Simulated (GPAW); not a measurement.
A computed N K-edge spectrum of one site in a crystal of N and Ta, with its zero at a photon energy of about 395.2 eV (raw 403.0 eV, less 7.8 eV of added terms; LDA puts this hole about 4 eV below PBE, itself good to a few eV). Method: GPAW, LDA, excited-electron core hole (neutral cell) in a small cell, dipole transitions, broadening that rises with energy, without spin-orbit coupling.

Energy from the lowest empty level; intensity scaled to a mean of 1 over the first 20 eV:

| E (eV) | intensity |
| --- | --- |
| -2.0 | 0.00 |
| -1.5 | 0.00 |
| -1.0 | 0.00 |
| -0.5 | 0.06 |
| 0.0 | 0.50 |
| 0.5 | 1.40 |
| 1.0 | 2.03 |
| 1.5 | 2.40 |
| 2.0 | 1.96 |
| 2.5 | 1.24 |
| 3.0 | 1.04 |
| 3.5 | 1.12 |
| 4.0 | 1.28 |
| 4.5 | 1.27 |
| 5.0 | 1.50 |
| 5.5 | 1.65 |
| 6.0 | 2.00 |
| 6.5 | 2.26 |
| 7.0 | 1.97 |
| 7.5 | 1.64 |
| 8.0 | 1.53 |
| 8.5 | 1.30 |
| 9.0 | 1.04 |
| 9.5 | 1.07 |
| 10.0 | 1.20 |
| 10.5 | 1.13 |
| 11.0 | 0.89 |
| 11.5 | 0.63 |
| 12.0 | 0.47 |
| 12.5 | 0.42 |
| 13.0 | 0.43 |
| 13.5 | 0.45 |
| 14.0 | 0.47 |
| 14.5 | 0.50 |
| 15.0 | 0.53 |
| 15.5 | 0.54 |
| 16.0 | 0.50 |
| 16.5 | 0.39 |
| 17.0 | 0.27 |
| 17.5 | 0.17 |
| 18.0 | 0.13 |
| 18.5 | 0.14 |
| 19.0 | 0.19 |
| 19.5 | 0.26 |
| 20.0 | 0.33 |
| 20.5 | 0.39 |
| 21.0 | 0.42 |
| 21.5 | 0.44 |
| 22.0 | 0.47 |
| 22.5 | 0.51 |
| 23.0 | 0.58 |
| 23.5 | 0.66 |
| 24.0 | 0.74 |
| 24.5 | 0.82 |
| 25.0 | 0.89 |
| 25.5 | 0.97 |
| 26.0 | 1.07 |
| 26.5 | 1.20 |
| 27.0 | 1.34 |
| 27.5 | 1.45 |
| 28.0 | 1.52 |
| 28.5 | 1.51 |
| 29.0 | 1.42 |
| 29.5 | 1.27 |

Which coordination does this site have?

A K edge sees empty p states; the first features are N p mixed into the empty d states of the Ta neighbours, and the broad ones above probably into the cations' higher empty bands. It is atom 2 of TaN (rock-salt (TiN)1-x(TaN)x, x = 1, Fm-3m), with 6 Ta at 2.17 Å (octahedral). Its main maxima below 24 eV lie at 1.5 eV (2.40), 6.5 eV (2.26), 10.1 eV (1.20) and 15.4 eV (0.55). A near-edge spectrum doesn't fix the structure by itself; it is matched against candidates. The holes are only 6.1 Å apart, so the shape is probably not converged with cell size; no larger cell was run here. Lifetime broadening is put in by hand, and intensities beyond about 20 eV depend on it and on the partial waves; weight that the partial waves miss at high energy is lost.

What the underlying runs cost (GPAW, LDA, TaN, 16 atoms, k-mesh 5×5×5, cutoff 500 eV), all on 4 MPI ranks of Intel Xeon at 2.50GHz (Skylake/Cascade Lake), shared host:

| run | spectrum's k-mesh | empty bands | core hole | wall time |
| --- | --- | --- | --- | --- |
| SCF | – | – | – | 2.2 min |
| core-level spectrum | 6×6×6 | 126 | XCH | 6.1 min |

[Hosts, paths, dates, database ids (printed as entryN), source tags and the programs' standing remarks are cut or masked in the printed files.]

[Lists of maxima count a maximum above −3 eV only where it reaches 4 % of the highest in the window and stands out from its surroundings by 2 % of it (1.5 % where it reaches 55 %); shoulders and weaker maxima are passed over, and of the rest the first, up to two pre-edge ones and the few strongest are named.]
